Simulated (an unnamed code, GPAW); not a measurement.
# Work function of Na/W(110) at several levels

Aim: the work function of both faces of Na/W(110), and its spread over functionals and bases.

Calculated with GPAW 26.7.0 and the unnamed code; unnamed-code plane waves; slab in vacuum with a dipole correction, relaxation; PAW set soft_1, in the first sound run; inputs show where later runs differ.

## Step 1: Starting point

The cell holds 17 atoms: 16 W and 1 Na. Its edges and angles: a = 5.473 Å, b = 5.473 Å, c = 27.764 Å, α = 90.0°, β = 90.0°, γ = 70.5°. Vacuum lies along c.

## Step 2: Relaxation

Forces are removed first; all later runs use this geometry. The lowest 8 atoms are held at bulk positions and keep their forces.

input.yaml reads:

```yaml
crystal:
  lattice:
    - [4.4689148571, -3.16, 0.0]
    - [4.4689148571, 3.16, 0.0]
    - [0.0, 0.0, 27.7635579009]
  atoms:
    - { symbol: W, position: [0.0, 0.0, 0.3241659456] }
    - { symbol: W, position: [0.25, 0.25, 0.4046476128] }
    - { symbol: W, position: [0.0, 0.0, 0.4851292801] }
    - { symbol: W, position: [0.25, 0.25, 0.5656109473] }
    - { symbol: W, position: [0.0, 0.5, 0.3241659456] }
    - { symbol: W, position: [0.25, 0.75, 0.4046476128] }
    - { symbol: W, position: [0.0, 0.5, 0.4851292801] }
    - { symbol: W, position: [0.25, 0.75, 0.5656109473] }
    - { symbol: W, position: [0.5, 0.0, 0.3241659456] }
    - { symbol: W, position: [0.75, 0.25, 0.4046476128] }
    - { symbol: W, position: [0.5, 0.0, 0.4851292801] }
    - { symbol: W, position: [0.75, 0.25, 0.5656109473] }
    - { symbol: W, position: [0.5, 0.5, 0.3241659456] }
    - { symbol: W, position: [0.75, 0.75, 0.4046476128] }
    - { symbol: W, position: [0.5, 0.5, 0.4851292801] }
    - { symbol: W, position: [0.75, 0.75, 0.5656109473] }
    - { symbol: Na, position: [0.0, 0.0, 0.6758340544] }
kpoints:
  mp_grid: { grid: [6, 6, 1] }
hamiltonian:
  xc: pbe
  pseudopotentials: { kind: paw, paw: { folder: soft_1 } }
scf:
  occupations: { method: fermi_dirac, width: 0.1 }
efield:
  axis: 3
  dipole_correction: true
  ramp_width: 0.05
relax:
  f_tol: 0.02
  max_steps: 60
  constraints: [{ sites: [0, 1, 4, 5, 8, 9, 12, 13] }]
output:
  write_potential: true
  write_density: true
  volumetric_format: npy
```

The run is started by

```console
dft run input.yaml --threads 4 --pin off --max-ram 8192MiB --backend cpu --events-out ev --progress --plain --runs-dir out
```

Numbers of over 12 decimals in the logs are rounded to 6 here.

What it wrote:

```text
Engine: dft, aarch64-unknown-linux-gnu
Pseudopotentials: kind: paw
Pseudopotential: W, paw, valence charge 14, recommended cutoff 420 eV (normal), soft_1/W.paw
Pseudopotential: Na, paw, valence charge 9, recommended cutoff 420 eV (normal), soft_1/Na.paw
Functional definition: PBE
  parameter kappa = 0.804
  parameter beta = 0.066725
  exchange = pbe_x(kappa = kappa, mu = beta*pi^2/3)
  correlation = pbe_c(beta = beta)
Crystal: 17 atoms, lattice volume = 784.141 Å³
Basis set: ecut = 420 eV, 15341 PW (Γ), exchange–correlation on 80×80×384 points (8 copies of the dense FFT grid, shifted against one another)
Bands: 140, of which v1, the nominal top of the filled ones, is band 117 counted from 1 (116 counted from 0)
Symmetry: 4 space group operations
Space group: Cmm2 (ITA 35), of the structure as read, at distance tolerance 9.2e-5 Å
k-points: 13 of 36
Non-local potential: W, projectors of the file, l = 0: 3, l = 1: 2, l = 2: 2, l = 3: 1
Non-local potential: Na, projectors of the file, l = 0: 3, l = 1: 2, l = 2: 1
PAW form: soft (Blöchl's): semilocal exchange-correlation on the pseudo side does not see the compensation charge
PAW one-centre angular grid: W, 590 points (default); XC on 64 Gauss nodes
PAW one-centre angular grid: Na, 110 points (default); XC on 64 Gauss nodes
Initial density: superposition of atomic densities (neutral atoms: chi_scale 0, normalization atom)
Initial wavefunctions: pseudopotential atomic-orbital guess
Functional: x = pbe(κ = 0.804, μ = 0.219515), c = pbe(β = 0.066725)
SCF iter   1: F=—  HF=-167658.683536 eV  |F-HF|=—  |Δ(HF+E_count)|=         —  Δρ=3.83e-2  dr2=5.88e1  ethr=3.10e-3  p=-0.000 e·Å  D=-4.62e-7 V/Å  ΔV_dip=0.00 eV  dr2_dipole=4.99e-1  V_vac-E_F(+/−)=6.94/6.94 eV  ⟨swp⟩=8.6  Hψ=8511  notcnv=0
efield: sawtooth ramp at fractional position 0.9750 (placed from the atoms, in the widest stretch of the axis that holds none; the zero of the levels goes with the place), width 0.0500; the density the first Hamiltonian is built on has a dipole p = -0.000 e·Å; the dipole correction subtracts the counter field D = -4.62e-7 V/Å, which shifts the + side's vacuum level by +0.00 eV against the − side's; the planar-averaged density in the ramp window peaks in size at 1.0e-6 e/Å³
preconditioner: auto → LDOS  [metal: Δε(μ)=0.010 eV  Ē_g=4.956 eV  σ=0.100 eV  W_gap=0.03  n_scr=134 (ndim 8)  ℏωp=13.1 eV  f_vac=0.572  D(μ)=12.86/eV (n_scr^D=76)  β→1.0]
SCF iter   2: F=—  HF=-167654.687567 eV  |F-HF|=—  |Δ(HF+E_count)|=    4.00e0  Δρ=2.24e-2  dr2=1.21e2  ethr=3.10e-3  p=0.926 e·Å  D=2.14e-1 V/Å  ΔV_dip=-5.93 eV  dr2_dipole=9.83e1  V_vac-E_F(+/−)=-0.91/5.02 eV  ⟨swp⟩=19.9  Hψ=15443  notcnv=0  recentre
SCF iter   3: F=—  HF=-167652.110695 eV  |F-HF|=—  |Δ(HF+E_count)|=    2.58e0  Δρ=1.52e-2  dr2=1.13e1  ethr=3.10e-3  p=0.166 e·Å  D=3.82e-2 V/Å  ΔV_dip=-1.06 eV  dr2_dipole=1.07e0  V_vac-E_F(+/−)=5.08/6.14 eV  ⟨swp⟩=11.2  Hψ=7163  notcnv=0
SCF iter   4: F=—  HF=-167651.063148 eV  |F-HF|=—  |Δ(HF+E_count)|=    1.05e0  Δρ=3.16e-3  dr2=1.80e0  ethr=3.10e-3  p=-0.347 e·Å  D=-8.00e-2 V/Å  ΔV_dip=2.22 eV  dr2_dipole=1.23e0  V_vac-E_F(+/−)=7.45/5.25 eV  ⟨swp⟩=6.2  Hψ=3269  notcnv=0
SCF iter   5: F=—  HF=-167650.925585 eV  |F-HF|=—  |Δ(HF+E_count)|=   1.38e-1  Δρ=1.47e-3  dr2=9.28e-1  ethr=7.74e-4  p=-0.359 e·Å  D=-8.29e-2 V/Å  ΔV_dip=2.30 eV  dr2_dipole=9.93e-1  V_vac-E_F(+/−)=7.33/5.05 eV  ⟨swp⟩=8.1  Hψ=4216  notcnv=0
SCF iter   6: F=—  HF=-167650.844305 eV  |F-HF|=—  |Δ(HF+E_count)|=   8.13e-2  Δρ=1.31e-3  dr2=7.93e-1  ethr=3.98e-4  p=-0.297 e·Å  D=-6.86e-2 V/Å  ΔV_dip=1.90 eV  dr2_dipole=8.40e-1  V_vac-E_F(+/−)=6.92/5.04 eV  ⟨swp⟩=2.3  Hψ=2033  notcnv=0
SCF iter   7: F=—  HF=-167650.545249 eV  |F-HF|=—  |Δ(HF+E_count)|=   2.99e-1  Δρ=1.10e-3  dr2=2.43e-1  ethr=3.40e-4  p=0.052 e·Å  D=1.19e-2 V/Å  ΔV_dip=-0.33 eV  dr2_dipole=2.55e-1  V_vac-E_F(+/−)=4.63/4.98 eV  ⟨swp⟩=4.8  Hψ=2955  notcnv=0  defer=1
SCF iter   8: F=—  HF=-167650.440933 eV  |F-HF|=—  |Δ(HF+E_count)|=   1.04e-1  Δρ=6.42e-4  dr2=2.91e-2  ethr=1.04e-4  p=0.444 e·Å  D=1.03e-1 V/Å  ΔV_dip=-2.85 eV  dr2_dipole=3.97e-3  V_vac-E_F(+/−)=2.13/4.98 eV  ⟨swp⟩=6.3  Hψ=4236  notcnv=0
SCF iter   9: F=—  HF=-167650.459138 eV  |F-HF|=—  |Δ(HF+E_count)|=   1.82e-2  Δρ=7.52e-4  dr2=1.56e-1  ethr=1.25e-5  p=0.467 e·Å  D=1.08e-1 V/Å  ΔV_dip=-2.99 eV  dr2_dipole=7.45e-2  V_vac-E_F(+/−)=1.95/4.94 eV  ⟨swp⟩=5.8  Hψ=4221  notcnv=0  recentre
SCF iter  10: F=—  HF=-167650.443147 eV  |F-HF|=—  |Δ(HF+E_count)|=   1.60e-2  Δρ=1.22e-4  dr2=4.70e-3  ethr=1.25e-5  p=0.501 e·Å  D=1.16e-1 V/Å  ΔV_dip=-3.21 eV  dr2_dipole=3.01e-3  V_vac-E_F(+/−)=1.71/4.92 eV  ⟨swp⟩=4.2  Hψ=3551  notcnv=0
SCF iter  11: F=—  HF=-167650.443437 eV  |F-HF|=—  |Δ(HF+E_count)|=   2.90e-4  Δρ=3.56e-5  dr2=2.38e-4  ethr=2.02e-6  p=0.483 e·Å  D=1.12e-1 V/Å  ΔV_dip=-3.10 eV  dr2_dipole=1.37e-4  V_vac-E_F(+/−)=1.81/4.91 eV  ⟨swp⟩=2.5  Hψ=2641  notcnv=0
SCF iter  12: F=—  HF=-167650.443436 eV  |F-HF|=—  |Δ(HF+E_count)|=   7.35e-7  Δρ=2.65e-5  dr2=2.22e-4  ethr=1.02e-7  p=0.490 e·Å  D=1.13e-1 V/Å  ΔV_dip=-3.14 eV  dr2_dipole=1.54e-4  V_vac-E_F(+/−)=1.77/4.91 eV  ⟨swp⟩=3.1  Hψ=2788  notcnv=0
SCF iter  13: F=—  HF=-167650.443416 eV  |F-HF|=—  |Δ(HF+E_count)|=   2.06e-5  Δρ=8.02e-6  dr2=1.07e-5  ethr=9.52e-8  p=0.488 e·Å  D=1.13e-1 V/Å  ΔV_dip=-3.12 eV  dr2_dipole=5.75e-6  V_vac-E_F(+/−)=1.78/4.90 eV  ⟨swp⟩=1.9  Hψ=1929  notcnv=0
SCF iter  14: F=-167650.443409 eV  HF=-167650.443415 eV  |F-HF|=6.18e-6  |Δ(HF+E_count)|=   8.56e-7  Δρ=3.55e-6  dr2=4.01e-6  ethr=4.29e-9  p=0.487 e·Å  D=1.12e-1 V/Å  ΔV_dip=-3.12 eV  dr2_dipole=2.84e-6  V_vac-E_F(+/−)=1.79/4.90 eV  ⟨swp⟩=15.5  Hψ=16196  notcnv=0
SCF 1 converged in 14 iterations: F = -167650.443409 eV  dr2 = 4.01e-6
  greatest PAW one-centre occupation: 0.999 electrons in one spin orbital (limit 2), on the W atom at site 9 (counted from 0), in its partial waves of l = 0
relax step   1: F+E_penalty+E_count = -167650.44340881 eV  Δ(F+E_penalty+E_count) = +0.000e0 eV  max|allowed force component| = 6.649e-1 eV/Å  Δτ_max = 0.0000 Å  (14 SCF iters, dr2 threshold 1.00e-5 eV, accepted)
Initial density: handed on by an earlier stage of this run
Initial wavefunctions: those handed on with the density
iter 1 solved again at ethr=1.05e-3 eV; its pass at ethr=3.10e-3 eV (dr2=2.45e0 eV) is discarded
SCF iter   1: F=—  HF=-167650.527548 eV  |F-HF|=—  |Δ(HF+E_count)|=         —  Δρ=6.61e-3  dr2=2.57e0  ethr=1.05e-3  p=0.487 e·Å  D=1.12e-1 V/Å  ΔV_dip=-3.12 eV  dr2_dipole=5.40e-1  V_vac-E_F(+/−)=1.81/4.93 eV  ⟨swp⟩=2.2  Hψ=6429  notcnv=0
[...]
SCF 3 converged in 9 iterations: F = -167650.507528 eV  dr2 = 5.12e-8
relax step   3: F+E_penalty+E_count = -167650.50752817 eV  Δ(F+E_penalty+E_count) = -6.412e-2 eV  max|allowed force component| = 6.071e-1 eV/Å  Δτ_max = 0.0561 Å  (9 SCF iters, accepted)
[...]
relax step   4: F+E_penalty+E_count = -167650.56968889 eV  Δ(F+E_penalty+E_count) = -6.216e-2 eV  max|allowed force component| = 4.743e-1 eV/Å  Δτ_max = 0.0975 Å  (5 SCF iters, dr2 threshold 2.30e-5 eV, accepted)
[...]
relax step   5: F+E_penalty+E_count = -167650.62177886 eV  Δ(F+E_penalty+E_count) = -5.209e-2 eV  max|allowed force component| = 1.946e-1 eV/Å  Δτ_max = 0.1466 Å  (5 SCF iters, dr2 threshold 1.00e-4 eV, accepted)
[...]
relax step   6: F+E_penalty+E_count = -167650.63169968 eV  Δ(F+E_penalty+E_count) = -9.921e-3 eV  max|allowed force component| = 1.526e-2 eV/Å  Δτ_max = 0.0862 Å  (5 SCF iters, dr2 threshold 6.38e-6 eV, accepted)
iter 1 solved again at ethr=1.10e-9 eV; its pass at ethr=3.10e-3 eV (dr2=2.57e-6 eV) is discarded
SCF iter   1: F=—  HF=-167650.631695 eV  |F-HF|=—  |Δ(HF+E_count)|=         —  Δρ=9.67e-6  dr2=2.57e-6  ethr=1.10e-9  p=0.480 e·Å  D=1.11e-1 V/Å  ΔV_dip=-3.08 eV  dr2_dipole=4.63e-9  V_vac-E_F(+/−)=1.82/4.89 eV  ⟨swp⟩=1.0  Hψ=4307  notcnv=0
efield: sawtooth ramp at fractional position 0.9750 (handed on by an earlier solve), width 0.0500; the density the first Hamiltonian is built on has a dipole p = 0.480 e·Å; the dipole correction subtracts the counter field D = 1.11e-1 V/Å, which shifts the + side's vacuum level by -3.08 eV against the − side's; the planar-averaged density in the ramp window peaks in size at 4.5e-7 e/Å³
preconditioner: auto → LDOS  [metal: Δε(μ)=0.012 eV  Ē_g=4.509 eV  σ=0.100 eV  W_gap=0.03  n_scr=134 (ndim 8)  ℏωp=13.1 eV  f_vac=0.582  D(μ)=12.85/eV (n_scr^D=76)  β→1.0]
SCF iter   2: F=—  HF=-167650.631701 eV  |F-HF|=—  |Δ(HF+E_count)|=   6.03e-6  Δρ=1.08e-5  dr2=3.15e-6  ethr=1.10e-9  p=0.480 e·Å  D=1.11e-1 V/Å  ΔV_dip=-3.08 eV  dr2_dipole=1.93e-8  V_vac-E_F(+/−)=1.82/4.89 eV  ⟨swp⟩=2.0  Hψ=3188  notcnv=0
SCF iter   3: F=—  HF=-167650.631701 eV  |F-HF|=—  |Δ(HF+E_count)|=   9.85e-8  Δρ=2.11e-6  dr2=1.03e-7  ethr=1.10e-9  p=0.480 e·Å  D=1.11e-1 V/Å  ΔV_dip=-3.08 eV  dr2_dipole=2.82e-12  V_vac-E_F(+/−)=1.82/4.89 eV  ⟨swp⟩=2.1  Hψ=2890  notcnv=0
SCF iter   4: F=-167650.631701 eV  HF=-167650.631701 eV  |F-HF|=1.17e-8  |Δ(HF+E_count)|=   1.68e-8  Δρ=8.82e-7  dr2=1.82e-8  ethr=4.29e-11  p=0.480 e·Å  D=1.11e-1 V/Å  ΔV_dip=-3.08 eV  dr2_dipole=1.31e-9  V_vac-E_F(+/−)=1.82/4.89 eV  ⟨swp⟩=11.5  Hψ=13621  notcnv=0
SCF 7 converged in 4 iterations: F = -167650.631701 eV  dr2 = 1.82e-8
relax step   7: F+E_penalty+E_count = -167650.63170135 eV  Δ(F+E_penalty+E_count) = -1.671e-6 eV  max|allowed force component| = 1.532e-2 eV/Å  Δτ_max = 0.0000 Å  (4 SCF iters, accepted)
NSCF: frozen V_eff on 13 k-points
the band table was solved once a step of the walk had ended and its energy, with any forces and stress, was formed, with the checks that follow a solve (8273 applications of the Hamiltonian). They found nothing against the state; the energy, forces and stress were not computed again (output.eigenvalues in the input reference)
WARN: The output density's exchange-correlation potential varies sharply where the density is thin. Do not read a vacuum level from v_tot or v_xc, or from such a field of the output density. On a cell that repeats whose density bears no net charge and no dipole along the vacuum's axis use v_es (v_loc + v_h of the components); under efield.dipole_correction with no amplitude use v_es + v_field, which holds any externa [...]
SCF converged after 4 iterations
Free energy (F): -167650.631701 eV
Harris-Foulkes:  -167650.631701 eV  (|F-HF|=1.17e-8)
Internal energy: -167650.219459 eV  (E = F + TS)
E sigma→0 (E₀):  -167650.425580 eV
Entropy (-TS):   -0.412242 eV (-24.250 meV/atom)
Fermi energy:    5.259684 eV
Dipole field:    D = 0.110780 V/Å  (p = 0.480056 e·Å, saw-weighted, corrected)
Work function:   Φ+ = 1.8170 eV   Φ− = 4.8927 eV
Levels:          The Fermi level and band energies are counted from a zero that moves with the ramp; work functions are not
--- Per-component energies (eV) ---
  E_band       = -5359.603102
  E_kinetic    = 6835.058742
  E_local      = -361007.205460  (includes V_loc(G=0)·N_el)
  E_nonlocal   = -124.003271
  E_hartree    = 177663.693170
  E_xc         = -4303.287561
  E_vxc        = -3726.429733  (∫ρ·V_xc dr)
  E_paw        = -137537.963442  (= ΣΔE_a)
  E_vpaw       = -2697.699292  (= ΣTr[D̂ρ^β])
  E_aug_tail   = 0.002381  (compensation charges beyond the density's cutoff)
  E_efield     = 0.026590  (sawtooth field / dipole correction)
  E_vefield    = 33.299193  (∫n·V_field dr)
  E_ewald      = 150823.459391
  E_smearing   = -0.412242  (= −TS)
  E_closure    = 0.000000  (closes the sum)
  Σ components = -167650.631701   (vs F -167650.631701, Δ=0.00e0)
--- Forces (eV/Å), atoms counted from 1 ---
  atom   1  W      0.00000000     0.00000000     0.36035349
  atom   2  W     -0.00150845    -0.00000000    -0.35084848
  atom   3  W      0.00000000    -0.00000000    -0.00102705
  atom   4  W      0.00281586    -0.00000000     0.00410024
  atom   5  W      0.00000000     0.00000000     0.36571225
  atom   6  W      0.00000000     0.01769341    -0.37377819
  atom   7  W      0.00000000    -0.00000000    -0.00069429
  atom   8  W      0.00000000    -0.01378270    -0.00001647
  atom   9  W      0.00000000     0.00000000     0.36571225
  atom  10  W      0.00000000    -0.01769341    -0.37377819
  atom  11  W      0.00000000     0.00000000    -0.00069429
  atom  12  W      0.00000000     0.01378270    -0.00001647
  atom  13  W      0.00000000     0.00000000     0.36591491
  atom  14  W      0.00150845    -0.00000000    -0.35084848
  atom  15  W      0.00000000     0.00000000     0.00115090
  atom  16  W     -0.00281586     0.00000000     0.00410024
  atom  17  Na     0.00000000    -0.00000000    -0.01531820
  max |Σ_I F_I| component: 2.42e-5 eV/Å
--- Band table (eV; the first three rows and the last of 13) ---
  k-point 0: bands = [... 113 lower, 5.8205, 5.8720, 5.9471, 5.9739, 6.1268, 6.1815, 6.3294, 6.3916, ... 19 higher]
  k-point 1: bands = [... 113 lower, 5.2784, 5.4538, 5.5345, 5.7252, 6.0686, 6.3638, 6.4107, 6.4611, ... 19 higher]
  k-point 2: bands = [... 113 lower, 4.7423, 4.8340, 5.1829, 5.2289, 5.4833, 5.7146, 5.9527, 6.2108, ... 19 higher]
  k-point 12: bands = [... 113 lower, 4.4842, 4.4852, 4.5732, 4.7109, 4.7302, 4.8634, 4.8884, 5.3256, ... 19 higher]
--- Relaxed structure (7 steps of the walk, 6 accepted, 0 SCFs on fresh bases) ---
  F+E_penalty+E_count = -167650.63170135 eV   max|allowed force component| = 1.532e-2 eV/Å
  atoms:
    - { symbol: W, position: [0.0, 0.0, 0.3241659456] }
    - { symbol: W, position: [0.25, 0.25, 0.4046476128] }
    - { symbol: W, position: [-2.908370162124223e-19, 2.908370162124223e-19, 0.486322] }
    - { symbol: W, position: [0.249070, 0.249070, 0.566494] }
    - { symbol: W, position: [2.7755575615628914e-17, 0.5, 0.3241659456] }
    - { symbol: W, position: [0.25, 0.75, 0.4046476128] }
    - { symbol: W, position: [2.7755575615628914e-17, 0.5, 0.486366] }
    - { symbol: W, position: [0.252281, 0.747719, 0.565259] }
    - { symbol: W, position: [0.5, 2.7755575615628914e-17, 0.3241659456] }
    - { symbol: W, position: [0.75, 0.25, 0.4046476128] }
    - { symbol: W, position: [0.5, 2.7755575615628914e-17, 0.486366] }
    - { symbol: W, position: [0.747719, 0.252281, 0.565259] }
    - { symbol: W, position: [0.5, 0.5, 0.3241659456] }
    - { symbol: W, position: [0.75, 0.75, 0.4046476128] }
    - { symbol: W, position: [0.5, 0.5, 0.485992] }
    - { symbol: W, position: [0.750930, 0.750930, 0.566494] }
    - { symbol: Na, position: [3.394340900680708e-18, -3.394340900680708e-18, 0.661915] }
```

Wall time 5.2 min (4 threads of Arm Neoverse V1, shared host); peak memory 2.6 GiB.

Step by step:

```
step  energy less that of the first step (eV)  largest force component (eV/Å)
   1                                   0.0000                          0.6649
   2                                   0.0268                          1.0819
   3                                  -0.0641                          0.6071
   4                                  -0.1263                          0.4743
   5                                  -0.1784                          0.1946
   6                                  -0.1883                          0.0153
   7                                  -0.1883                          0.0153
```

Relaxation step 2 was tried and not accepted.

Forces are held to the 4 operations that the run works with; a distortion that breaks them can't arise in this run.

The atoms that moved most (Å):

```
atom      dx     dy      dz  length
Na17   0.000  0.000  -0.386   0.386
  W7   0.000  0.000   0.034   0.034
 W11   0.000  0.000   0.034   0.034
  W3   0.000  0.000   0.033   0.033
 W16   0.008  0.000   0.025   0.026
  W4  -0.008  0.000   0.025   0.026
 W15   0.000  0.000   0.024   0.024
 W12   0.000  0.014  -0.010   0.017
```

Final coordinates:

```
W Na
1.0
     4.46891   -3.16000    0.00000
     4.46891    3.16000    0.00000
     0.00000    0.00000   27.76356
W Na
16 1
Direct
  0.00000 0.00000 0.32417
  0.25000 0.25000 0.40465
  0.00000 0.00000 0.48632
  0.24907 0.24907 0.56649
  0.00000 0.50000 0.32417
  0.25000 0.75000 0.40465
  0.00000 0.50000 0.48637
  0.25228 0.74772 0.56526
  0.50000 0.00000 0.32417
  0.75000 0.25000 0.40465
  0.50000 0.00000 0.48637
  0.74772 0.25228 0.56526
  0.50000 0.50000 0.32417
  0.75000 0.75000 0.40465
  0.50000 0.50000 0.48599
  0.75093 0.75093 0.56649
  0.00000 0.00000 0.66191
```

This step gave:

```
free energy             : -167650.6317 eV
smearing term TS        : 0.4122 eV
symmetry operations     : 4
upper work function     : 1.817 eV
lower work function     : 4.893 eV
dipole along the normal : 0.4801 e·Å
dipole field            : 0.1108 V/Å
vacuum level above      : 7.077 eV
vacuum level below      : 10.15 eV
```

The electrostatic potential energy of an electron (with the applied field's), less the Fermi level, planar mean oscillates, so the rows of the table below give means over windows of 1 Å about each position, cut where the curve ends. Its maxima inside the range that stand out by 2 % of the span (Å: eV): 1.9: 4.89, 10.1: -2.73, 12.4: -2.77, 14.6: -2.97, 17.5: 2.72. Its minima: 9.0: -18.3, 11.3: -18.8, 13.4: -18.7, 15.8: -18.2, 18.4: -1.27.

Table of electrostatic potential energy of an electron (with the applied field's), less the Fermi level, planar mean by z; means over each step:

z (Å), electrostatic potential energy of an electron (with the applied field's), less the Fermi level, planar mean (eV) and a bar from the least value:
```
        0        3.9 #############################
        1        4.8 ##############################
        2        4.9 ##############################
        3        4.9 ##############################
        4        4.9 ##############################
        5        4.9 ##############################
        6        4.8 ##############################
        7        4.1 #############################
        8       -3.1 ###################
        9      -16.5 
       10       -6.1 ###############
       11      -15.8 #
       12       -8.4 ###########
       13      -12.4 ######
       14      -12.5 ######
       15       -9.1 ##########
       16      -14.8 ##
       17        0.4 ########################
       18        0.6 ########################
       19        0.5 ########################
       20        1.6 #########################
       21        1.8 ##########################
       22        1.8 ##########################
       23        1.8 ##########################
       24        1.8 ##########################
       25        1.8 ##########################
       26        1.8 ##########################
       27        2.0 ##########################
```

The valence density, planar mean oscillates, so the rows of the table below give means over windows of 2.31 Å about each position, cut where the curve ends. Its maxima inside the range that stand out by 2 % of the span (Å: e/Å³): 9.0: 1.54, 11.3: 1.53, 13.4: 1.53, 15.8: 1.54, 18.4: 0.426. Its minima: 10.1: 0.353, 12.4: 0.340, 14.6: 0.363, 17.6: 0.0520.

The valence density, planar mean by z; means over each step:

z (Å), valence density, planar mean (e/Å³) and a bar:
```
     3.46       0.00 
     5.77       0.00 
     8.08       0.58 ###################
    10.39       0.90 ##############################
    12.70       0.88 #############################
    15.01       0.91 ##############################
    17.32       0.25 ########
    19.63       0.05 ##
    21.94       0.00 
    24.25       0.00
```

The relaxation lowered the energy of the cell by 0.188 eV.

(Part 1 of 3 ends here.)

[Logs are printed without paths, hosts, clocks, repeated set-up lines and the standing remarks that a program may print on its own settings, such as how far it seeks lower states.]

[Hosts, paths, dates, database ids (printed as entryN), source tags and the programs' standing remarks are cut or masked in the printed files.]
